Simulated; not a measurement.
# Molecular dynamics of random rock-salt alloy of NbC and TiC (64 atoms), part 2 of 2

Wanted: a short trajectory of random rock-salt alloy of NbC and TiC (64 atoms) with its pair distributions.

Kohn-Sham DFT, PBE, PAW (set soft_2), plane waves.

The cell: 28 Nb, 32 C and 4 Ti. The host structure and its lattice constant were typed by rule, without a check against the phase diagram.

So far. Step 2 (Dynamics started at 300 K): Over the second half of 54 fs the temperature averages 192 K, falling from about 222 to 187 K (means over the first and last quarter of that half). The conserved energy stays within 0.036 meV/atom, peak to peak. From first frame to last Ti has the largest mean square displacement, 0.020 Å² at the end; the farthest move is 0.22 Å. The mean temperature of 192 K lies well off the 300 K of the input, so the thermostat hasn't yet brought the run to equilibrium.

## (3) Structure statistics late in the run

The g(r) is a mean over the second half; what follows it is taken at the last frame.

Density 7.47 g/cm³, 11.03 Å³ an atom.

Mean of 15 frames. Pair distribution functions g(r), in bins of 0.2 Å:

```
r (Å)  total   C-C  C-Nb  C-Ti  Nb-Nb  Nb-Ti  Ti-Ti
 2.00   0.08  0.00  0.11  0.59   0.00   0.00   0.00
 2.20   4.63  0.00  9.38  8.36   0.00   0.00   0.00
 2.40   0.60  0.00  1.12  1.75   0.00   0.00   0.00
 2.60   0.00  0.00  0.00  0.00   0.00   0.00   0.00
 2.80   0.01  0.00  0.00  0.00   0.00   0.00   2.55
 3.00   1.10  1.73  0.00  0.00   2.26   4.00   5.48
 3.20   4.15  8.92  0.00  0.00   8.08   6.88   0.00
 3.40   0.05  0.00  0.00  0.00   0.18   0.33   0.00
 3.60   0.02  0.00  0.01  0.22   0.00   0.00   0.00
 3.80   1.81  0.00  3.69  3.06   0.00   0.00   0.00
 4.00   0.54  0.00  1.02  1.45   0.00   0.00   0.00
 4.20   0.02  0.00  0.00  0.00   0.07   0.14   0.00
 4.40   1.06  2.31  0.00  0.00   2.02   1.42   5.08
 4.60   0.25  0.35  0.00  0.00   0.66   0.42   2.02
 4.80   0.44  0.00  0.76  1.63   0.00   0.05   0.00
 5.00   3.70  0.00  7.57  6.23   0.00   0.00   0.00
 5.20   0.18  0.01  0.18  0.66   0.11   0.66   0.00
 5.40   2.75  5.95  0.00  0.00   5.13   4.81   2.44
 5.60   0.74  1.13  0.00  0.00   1.74   2.30   0.00
 5.80   0.00  0.00  0.00  0.00   0.00   0.00   0.00
 6.00   0.00  0.00  0.00  0.00   0.01   0.07   0.00
 6.20   0.70  1.45  0.00  0.00   1.40   1.23   1.87
 6.40   0.63  1.22  0.02  0.06   1.27   1.17   1.67
 6.60   1.88  0.00  3.80  3.38   0.00   0.06   0.00
 6.80   1.12  0.01  2.08  2.44   0.16   0.26   0.65
 7.00   1.74  3.79  0.00  0.02   3.24   3.01   0.80
 7.20   0.52  0.45  0.35  0.57   0.83   1.17   0.67
 7.40   1.69  0.00  3.42  3.00   0.00   0.05   0.65
```

Bonds by pair of elements; cutoffs follow the first minimum of g(r), held within bounds set by covalent radii, and pairs that aren't listed don't count as bonded:

```
pair A-B  cutoff (Å)  bonds  mean length (Å)  spread (Å)  shortest (Å)  B about A  A about B
    C-Nb        2.81    168             2.23       0.066          2.08       5.25          6
    C-Ti        2.77     24             2.23       0.072          2.07       0.75          6
```

How many atoms have how many bonded neighbours:

```csv
element,mean,6
C,6,32
Nb,6,28
Ti,6,4
```

Bond angles, per cent of each kind in bins of 5°:

| angle (°) | C-Nb-C | Nb-C-Nb | Nb-C-Ti | C-Ti-C |
| --- | --- | --- | --- | --- |
| 80–85 | 1.2 | 0.5 | 1.0 | 3.3 |
| 85–90 | 41.7 | 37.5 | 46.2 | 40.0 |
| 90–95 | 35.7 | 41.0 | 36.5 | 33.3 |
| 95–100 | 1.4 | 0.3 | 1.0 | 3.3 |
| 100–105 | 0.0 | 0.0 | 0.0 | 0.0 |
| 105–110 | 0.0 | 0.0 | 0.0 | 0.0 |
| 110–115 | 0.0 | 0.0 | 0.0 | 0.0 |
| 115–120 | 0.0 | 0.0 | 0.0 | 0.0 |
| 120–125 | 0.0 | 0.0 | 0.0 | 0.0 |
| 125–130 | 0.0 | 0.0 | 0.0 | 0.0 |
| 130–135 | 0.0 | 0.0 | 0.0 | 0.0 |
| 135–140 | 0.0 | 0.0 | 0.0 | 0.0 |
| 140–145 | 0.0 | 0.0 | 0.0 | 0.0 |
| 145–150 | 0.0 | 0.0 | 0.0 | 0.0 |
| 150–155 | 0.0 | 0.0 | 0.0 | 0.0 |
| 155–160 | 0.0 | 0.0 | 0.0 | 0.0 |
| 160–165 | 0.0 | 0.0 | 0.0 | 0.0 |
| 165–170 | 0.0 | 0.0 | 0.0 | 1.7 |
| 170–175 | 3.8 | 2.7 | 3.9 | 8.3 |
| 175–180 | 16.2 | 17.9 | 11.5 | 10.0 |

Bond angles (no mean is given where the spread exceeds 20°):

| angle | count | mean (°) | spread (°) |
| --- | --- | --- | --- |
| C-Nb-C | 420 | - | - |
| Nb-C-Nb | 368 | - | - |
| Nb-C-Ti | 104 | - | - |
| C-Ti-C | 60 | - | - |
| Ti-C-Ti | 8 | - | - |

For some of the pairs, g(r) has its first main peak near 3.15 Å (C-C), 2.22 Å (C-Nb), 2.22 Å (C-Ti), 3.15 Å (Nb-Nb) and 3.13 Å (Nb-Ti). Counting bonds as in the table, all C atoms have 6, all Nb atoms have 6 and all Ti atoms have 6 bonded neighbours.

## (4) Single point at the last frame

The last frame is solved once more, with the analyses that the dynamics left out.

The input, input.yaml:

```yaml
crystal:
  lattice:
    - [8.9046, 0.0, 0.0]
    - [0.0, 8.9046, 0.0]
    - [0.0, 0.0, 8.9046]
  atoms:
    - { symbol: Nb, position: [0.0014, 0.99594, 0.9941] }
    - { symbol: C, position: [0.248, 0.00537, 0.00029] }
    - { symbol: Nb, position: [0.99487, 0.25545, 0.25377] }
    - { symbol: C, position: [0.25429, 0.24828, 0.24984] }
    [... 54 atom lines left out ...]
    - { symbol: Ti, position: [0.50973, 0.74631, 0.75525] }
    - { symbol: C, position: [0.74998, 0.75409, 0.75084] }
    - { symbol: Ti, position: [0.74731, 0.52205, 0.74229] }
    - { symbol: C, position: [0.49584, 0.50522, 0.75152] }
    - { symbol: Nb, position: [0.74534, 0.74291, 0.49856] }
    - { symbol: C, position: [0.50317, 0.74775, 0.49684] }
kpoints:
  mp_grid: { grid: [2, 2, 2] }
hamiltonian:
  xc: pbe
scf:
  occupations: { method: fermi_dirac, width: 0.025 }
output:
  forces: true
  stress: true
  populations: intrinsic
  dos:
    method: { smearing: { sigma: 0.15 } }
    de: 0.1
    projected: { site_lists: { C: [C], Nb: [Nb], Ti: [Ti] } }
  eigenvalues: true
  write_density: true
  write_potential: true
  volumetric_format: npy
  elf: true
```

Started as:

```bash
$ dft run input.yaml --threads 8 --pin off --max-ram 15872MiB --backend cpu --events-out ev --progress --plain --runs-dir out
```

Numbers of over 12 decimals in the logs are rounded to 6 here.

The log of the run:

```text
[...]
Crystal: 64 atoms, lattice volume = 706.063 Å³
Basis set: ecut = 420 eV, 13805 PW (Γ), exchange–correlation on 120×120×120 points (8 copies of the dense FFT grid, shifted against one another)
Bands: 334, of which v1, the nominal top of the filled ones, is band 270 counted from 1 (269 counted from 0)
Symmetry: 1 space group operations
[...]
k-points: 8
[...]
SCF iter   1: F=—  HF=-145526.534310 eV  |F-HF|=—  |Δ(HF+E_count)|=         —  Δρ=6.25e-3  dr2=4.21e-1  ethr=1.77e-3  ⟨swp⟩=5.0  Hψ=9557  notcnv=0  defer=228
[...]
SCF iter   7: F=-145526.460738 eV  HF=-145526.460738 eV  |F-HF|=1.52e-8  |Δ(HF+E_count)|=   7.60e-8  Δρ=2.22e-6  dr2=3.20e-8  ethr=1.85e-11  ⟨swp⟩=14.1  Hψ=17785  notcnv=0
SCF 1 converged in 7 iterations: F = -145526.460738 eV  dr2 = 3.20e-8
[...]
SCF converged after 7 iterations
Free energy (F): -145526.460738 eV
[...]
Internal energy: -145526.382473 eV  (E = F + TS)
E sigma→0 (E₀):  -145526.421606 eV
Entropy (-TS):   -0.078265 eV (-1.223 meV/atom)
Fermi energy:    18.209003 eV
[...]
--- Forces (eV/Å), atoms counted from 1 ---
  atom   1  Nb     0.15624905     0.07461365     0.89257999
  atom   2  C      0.06591294    -0.75557393     0.50836262
  atom   3  Nb     0.47778538    -0.15721632    -0.38820944
  atom   4  C     -0.62635793     0.17556174    -0.21481894
  atom   5  Nb    -0.76327902     0.57063563    -1.14579366
  atom   6  C     -0.08214934     0.06486903    -0.05870298
  atom   7  Nb    -0.29516466     0.74934754     0.99802761
  atom   8  C      0.07533456    -0.35637451    -0.54235830
  atom   9  Nb    -0.01676457    -0.24523310     0.99185368
  atom  10  C      0.41025277     0.11501788     0.17565132
  atom  11  Nb     0.00267538     0.48322420     0.49312160
  atom  12  C     -0.25245907    -0.14787469    -0.52484169
  atom  13  Nb     0.20126575    -0.67500771    -1.21498140
  atom  14  C     -0.45253548    -0.81689422    -0.51545146
[...]
atom  63  Nb     0.14887471     1.44241814     0.39127592
  atom  64  C     -0.25918882     0.50789710     0.36761129
  max |Σ_I F_I| component: 1.55e-5 eV/Å
--- Stress (GPa, compression-positive) ---
        5.181203      -0.117425       0.106486
       -0.117425       5.987979       0.066368
        0.106486       0.066367       6.103077
  P = ⅓ Tr σ = 5.7574 GPa (57.574 kbar)
--- Band table (eV; the first three rows and the last of 8) ---
[...]
--- intrinsic populations: 64 sites ---
  site symbol       q [e]
     0     Nb     12.3258
     1      C      4.6499
     2     Nb     12.2993
[...]
63      C      4.6774
  spilling = 0.000000 (of n_electrons = 540.000000)
```

Elapsed: 41 s, on 8 threads of Arm Neoverse V2, shared host; peak memory 7.8 GiB.

Read from the output:

```
free energy                             : -145526.4607 eV
free energy per atom                    : -2273.8509 eV/atom
SCF cycles                              : 7
pressure                                : 5.757 GPa
r.m.s. force component                  : 0.5927 eV/Å
longest force                           : 2.021 eV/Å
Fermi energy                            : 18.21 eV
levels partly filled by over 2 per cent : 31
```

Length of the force by element:

| element | coordination | atoms | mean length of the force (eV/Å) | spread | least | most |
| --- | --- | --- | --- | --- | --- | --- |
| C | all | 32 | 0.864 | 0.364 | 0.12 | 1.56 |
| Nb | all | 28 | 1.00 | 0.338 | 0.271 | 1.60 |
| Ti | all | 4 | 1.30 | 0.562 | 0.521 | 2.02 |

Intrinsic-atomic-orbital charges by element:

```
element  coordination  atoms  mean charge (e)  spread   least    most
      C           all     32           -0.687  0.0184  -0.735  -0.650
     Nb           all     28            0.665  0.0221   0.622   0.701
     Ti           all      4            0.840  0.0089   0.830   0.854
```

States in the cell by windows of 1 eV, zero at the Fermi level; the larger projections on atomic orbitals stand beside the total:

| from (eV) | to (eV) | total | Nb d | C p | Ti d | C s |
| --- | --- | --- | --- | --- | --- | --- |
| -18 | -14 | 0.0 | 0.0 | 0.0 | 0.0 | 0.0 |
| -14 | -13 | 0.2 | 0.0 | 0.0 | 0.0 | 0.1 |
| -13 | -12 | 4.5 | 0.1 | 0.1 | 0.0 | 1.8 |
| -12 | -11 | 23.9 | 6.5 | 0.3 | 0.3 | 12.2 |
| -11 | -10 | 32.9 | 7.8 | 0.4 | 0.7 | 20.4 |
| -10 | -9 | 2.5 | 0.2 | 0.0 | 0.0 | 2.0 |
| -9 | -8 | 0.0 | 0.0 | 0.0 | 0.0 | 0.0 |
| -8 | -7 | 1.0 | 0.4 | 0.4 | 0.0 | 0.0 |
| -7 | -6 | 12.4 | 5.0 | 5.3 | 0.2 | 0.3 |
| -6 | -5 | 29.7 | 11.5 | 14.0 | 0.6 | 0.6 |
| -5 | -4 | 61.4 | 27.0 | 29.5 | 1.2 | 1.0 |
| -4 | -3 | 64.4 | 27.7 | 30.4 | 3.7 | 0.8 |
| -3 | -2 | 16.0 | 5.7 | 7.6 | 2.0 | 0.2 |
| -2 | -1 | 11.2 | 4.4 | 6.0 | 0.6 | 0.0 |
| -1 | 0 | 22.3 | 12.3 | 7.4 | 1.7 | 0.2 |
| 0 | 1 | 21.3 | 13.6 | 4.3 | 2.4 | 0.4 |
| 1 | 2 | 44.0 | 28.0 | 8.1 | 6.1 | 0.7 |

The stored curve holds about 282 of the 540 electrons; the rest, give or take the few that broadening carries across the Fermi level, lie in deeper levels below its range.

The levels nearest the highest filled one (over half full), pooled over k-points and spins:

| level less the highest filled one (eV) | occupation |
| --- | --- |
| -0.0388 | 1.69 |
| -0.0315 | 1.60 |
| -0.0241 | 1.50 |
| -0.0178 | 1.40 |
| -0.0125 | 1.31 |
| 0 | 1.07 |
| 0.0088 | 0.894 |
| 0.018 | 0.718 |
| 0.0195 | 0.691 |
| 0.0308 | 0.502 |
| 0.0332 | 0.467 |
| 0.0352 | 0.438 |

Electrostatic potential energy in the ac plane at fractional y = 0.500, with atoms of Nb and C and Ti within 0.2 Å of it. With pseudopotentials it is smooth inside the atoms' cores, unlike the true potential.

Values in eV, 13 rows by 16 columns, each cell a mean:
```
-40  -4  14  -8 -22  10   3 -40 -51 -14  13 -14 -25  10   2 -36
  9  15  16   9   6  14  15   6   3  13  17  13  12  16  16  10
-14  12   4 -36 -48 -11  12 -13 -20  12   9 -11 -13   3  15  -4
-39   7   0 -46 -58 -17  11 -21 -30  10   5 -17 -19  -2  13 -23
  6  14  14   2  -3  10  16  11   9  15  15   5   3  13  17  11
-38 -10  13   1  -9  13   8 -25 -36  -6  15   3  -6  13  10 -21
-64 -29   8 -23 -45   5   0 -49 -62 -22  11 -24 -45   4   4 -45
-15   2  16  12   7  16  13  -6 -13   5  16   9   5  15  14  -4
  4  15  13  -4 -12   5  16  10   3  14   7 -19 -21   5  16  10
-48   3   2 -46 -63 -25  11 -20 -49  -1  -8 -58 -60 -14  12 -22
 -5  13   8 -24 -39  -9  14   6  -4  12   7 -22 -23   4  16   4
 -7  10  16  11   8  15  15   5   1  11  17  13  12  16  12  -4
-57 -13  12 -17 -36   7   1 -43 -54 -16  12 -17 -29   8  -5 -53
```
Columns run along a (8.9 Å; values clipped at the 3rd and 97th percentile), rows up along c (8.9 Å). Atoms in or near the plane, at fractional coordinates: Nb at (0.99, 0.00), C at (0.25, 0.00), Nb at (0.26, 0.24), C at (0.00, 0.25), Nb at (0.01, 0.50), C at (0.25, 0.50), Nb at (0.25, 0.75), C at (0.00, 0.74), Nb at (0.50, 0.99), C at (0.75, 0.99), Nb at (0.74, 0.26), C at (0.51, 0.25), Nb at (0.50, 0.50), C at (0.75, 0.50) and more.

Valence density in the ac plane at fractional y = 0.500, with atoms of Nb and C and Ti within 0.2 Å of it. It is the smooth field of the valence electrons, not physical close to the nuclei.

Ten even steps from '0' (0.2 e/Å³) to '9' (7.8 e/Å³), each cell a mean:
```
6410011100146630011110035
2100001000023310001100002
0000000000000000000000000
0000011100000000000000000
1000135410011100014410001
1100256520012110049930011
1100156520011100049930011
1000023200001000013310001
0000000000000000000000000
1100000000001100000000001
5410011100035520001100014
6620012110156640011110025
6520011100145530011110015
3200000000012210001100002
0000000000000000000000000
0000001000000000011100000
1100034310001110135520001
2100156630011210156630001
1100156530011110145520001
1000023310000000012200000
0000000000000000000000000
1000000000001000000000001
5300011100024410001100025
6510012100156630011110146
```
Columns run along a (8.9 Å), rows up along c (8.9 Å). Atoms in or near the plane, at fractional coordinates: Nb at (0.99, 0.00), C at (0.25, 0.00), Nb at (0.26, 0.24), C at (0.00, 0.25), Nb at (0.01, 0.50), C at (0.25, 0.50), Nb at (0.25, 0.75), C at (0.00, 0.74), Nb at (0.50, 0.99), C at (0.75, 0.99), Nb at (0.74, 0.26), C at (0.51, 0.25), Nb at (0.50, 0.50), C at (0.75, 0.50) and more.

Mean intrinsic-atomic-orbital charges: C -0.69, Nb +0.67, Ti +0.84 e. Within 0.4 eV of the Fermi level the largest share is Nb d (56 % of the projected weight).

A closer look about Ti61, which bears the longest force: 13 atoms, nearest first, numbered in the order of the input, with positions taken from that point.

```csv
atom,x,y,z,distance (Å),bonds,intrinsic-atomic-orbital charge (e),Fx,Fy,Fz (eV/Å)
Ti61,0.00,0.00,0.00,0.00,6,0.83,0.11,-2.02,0.09
C60,0.02,2.07,0.08,2.07,6,-0.72,0.43,-0.42,-0.64
C58,0.05,-0.21,-2.16,2.17,6,-0.69,0.19,-0.22,0.42
C50,0.01,-0.18,2.22,2.23,6,-0.67,0.21,0.09,0.37
C62,-2.24,-0.15,0.08,2.25,6,-0.71,0.91,-0.02,-0.59
C30,2.24,-0.20,-0.01,2.25,6,-0.73,-0.14,0.63,1.17
C44,-0.06,-2.37,0.09,2.37,6,-0.69,1.03,-0.10,-0.15
Ti59,-2.12,2.00,0.12,2.91,6,0.83,-1.34,0.78,-0.36
Nb63,-0.02,1.97,-2.17,2.93,6,0.62,0.15,1.44,0.39
Ti27,2.28,1.97,0.06,3.01,6,0.85,-0.47,0.92,-0.28
Nb55,0.01,2.05,2.22,3.02,6,0.63,-0.24,-1.39,0.75
Nb57,-2.17,-0.10,-2.13,3.05,6,0.64,-0.61,-0.71,0.16
Nb49,-2.18,-0.21,2.22,3.12,6,0.65,0.14,0.23,0.74
```

The column of bonds counts only the pairs C-Nb within 2.81 Å, C-Ti within 2.77 Å; other neighbours, such as metal atoms beside each other in a compound, aren't counted, and periodic images can show an atom twice.

## (5) With kpoints.mp_grid.grid = [1, 1, 1]

Changed here: kpoints.mp_grid.grid = [1, 1, 1].

input.yaml, the sections that differ from step 4:

```yaml
kpoints:
  mp_grid: { grid: [1, 1, 1] }
output:
  forces: true
  stress: true
  populations: true
  dos:
    method: { smearing: { sigma: 0.1 } }
    de: 0.1
    projected: { site_lists: { C: [C], Nb: [Nb], Ti: [Ti] } }
  eigenvalues: true
# crystal, hamiltonian, scf: as in step 4
```

The log of the run:

```text
[...]
Crystal: 64 atoms, lattice volume = 706.063 Å³
Basis set: ecut = 420 eV, 13805 PW (Γ), exchange–correlation on 120×120×120 points (8 copies of the dense FFT grid, shifted against one another)
Bands: 334, of which v1, the nominal top of the filled ones, is band 270 counted from 1 (269 counted from 0)
Symmetry: 1 space group operations
[...]
k-points: 1
[...]
SCF iter   1: F=—  HF=-145524.818105 eV  |F-HF|=—  |Δ(HF+E_count)|=         —  Δρ=1.23e-2  dr2=1.47e0  ethr=1.77e-3  ⟨swp⟩=5.0  Hψ=1218  notcnv=0  defer=24
[...]
SCF iter   7: F=-145524.470570 eV  HF=-145524.470570 eV  |F-HF|=5.12e-9  |Δ(HF+E_count)|=   6.29e-9  Δρ=1.48e-6  dr2=1.27e-8  ethr=1.85e-11  ⟨swp⟩=10.0  Hψ=1188  notcnv=0
SCF 1 converged in 7 iterations: F = -145524.470570 eV  dr2 = 1.27e-8
[...]
SCF converged after 7 iterations
Free energy (F): -145524.470570 eV
[...]
Internal energy: -145524.468507 eV  (E = F + TS)
E sigma→0 (E₀):  -145524.469539 eV
Entropy (-TS):   -0.002063 eV (-0.032 meV/atom)
Fermi energy:    18.935782 eV
[...]
--- Forces (eV/Å), atoms counted from 1 ---
  atom   1  Nb    -0.24900840    -0.04390898     0.83086543
  atom   2  C      0.18891196    -0.69379787     0.17677259
  atom   3  Nb     0.06330017    -0.22502315    -0.35838711
  atom   4  C     -0.50984286     0.13410312     0.14609616
  atom   5  Nb    -0.65519177     0.89010721    -0.75146677
  atom   6  C     -0.16358230    -0.12888830     0.14541426
  atom   7  Nb    -0.64984496     0.76551304     0.66569583
  atom   8  C      0.09627612    -0.29275181    -0.47799434
  atom   9  Nb    -0.36294915    -0.30696232     0.00000205
  atom  10  C      0.54169563    -0.05455985    -0.15114789
  atom  11  Nb     0.07412554     0.90827780     0.09885201
  atom  12  C     -0.01914946    -0.24741456    -0.26255440
  atom  13  Nb    -0.18384090    -0.39729206    -0.76291118
  atom  14  C     -0.38597990    -0.89920633    -0.04182666
[...]
atom  63  Nb     0.49684131     1.47253188     0.16859623
  atom  64  C     -0.09768905     0.53055847     0.25533972
  max |Σ_I F_I| component: 6.65e-6 eV/Å
--- Stress (GPa, compression-positive) ---
        4.414115       0.112764      -0.020135
        0.112764       5.164826       0.186819
       -0.020135       0.186820       4.854877
  P = ⅓ Tr σ = 4.8113 GPa (48.113 kbar)
--- Band table (eV) ---
[...]
--- Löwdin populations: 64 sites ---
  site symbol       q [e]
     0     Nb     12.2761
     1      C      4.6435
     2     Nb     12.2546
[...]
63      C      4.6735
  spilling = 0.002893 (of n_electrons = 540.000000)
```

The job ended after 4.3 s (8 threads; peak memory 1.1 GiB; 30 s of CPU time).

Forces differ from those of the single point at the last frame by 311 meV/Å r.m.s., 52 % of their size; the energy by +31 meV/atom and the pressure by -0.95 GPa.

## (6) Outcome

- mean temperature, second half: 192.3 K
- temperature swing, second half: 20.48 K
- slope of the conserved energy against time, by least squares: 0.1541 meV/atom/ps
- free energy per atom: -2273.8509 eV/atom
- density: 7.472 g/cm³
- pressure: 5.757 GPa
- r.m.s. force component: 0.5927 eV/Å
- wall time of the 3 DFT runs: 2.3 min

What this shows: Over the second half of 54 fs the temperature averages 192 K, falling from about 222 to 187 K (means over the first and last quarter of that half). The conserved energy stays within 0.036 meV/atom, peak to peak. The mean temperature of 192 K lies well off the 300 K of the input, so the thermostat hasn't yet brought the run to equilibrium. The run spans 0.05 ps, too short for its means to be equilibrium values. Counting bonds as in the table, all C atoms have 6, all Nb atoms have 6 and all Ti atoms have 6 bonded neighbours. 31 levels are partly filled, by over 2 % (on the run's k-points): no clear gap opens at this level.

Caveats: The dynamics ran on a 1×1×1 mesh and the single point on 2×2×2, so their forces and energies differ by that too. The pressure of 5.8 GPa is that of one thermal frame at a volume set beforehand, without the kinetic term.

[Logs are printed without paths, hosts, clocks, repeated set-up lines and the standing remarks that a program may print on its own settings, such as how far it seeks lower states.]

[Hosts, paths, dates, database ids (printed as entryN), source tags and the programs' standing remarks are cut or masked in the printed files.]
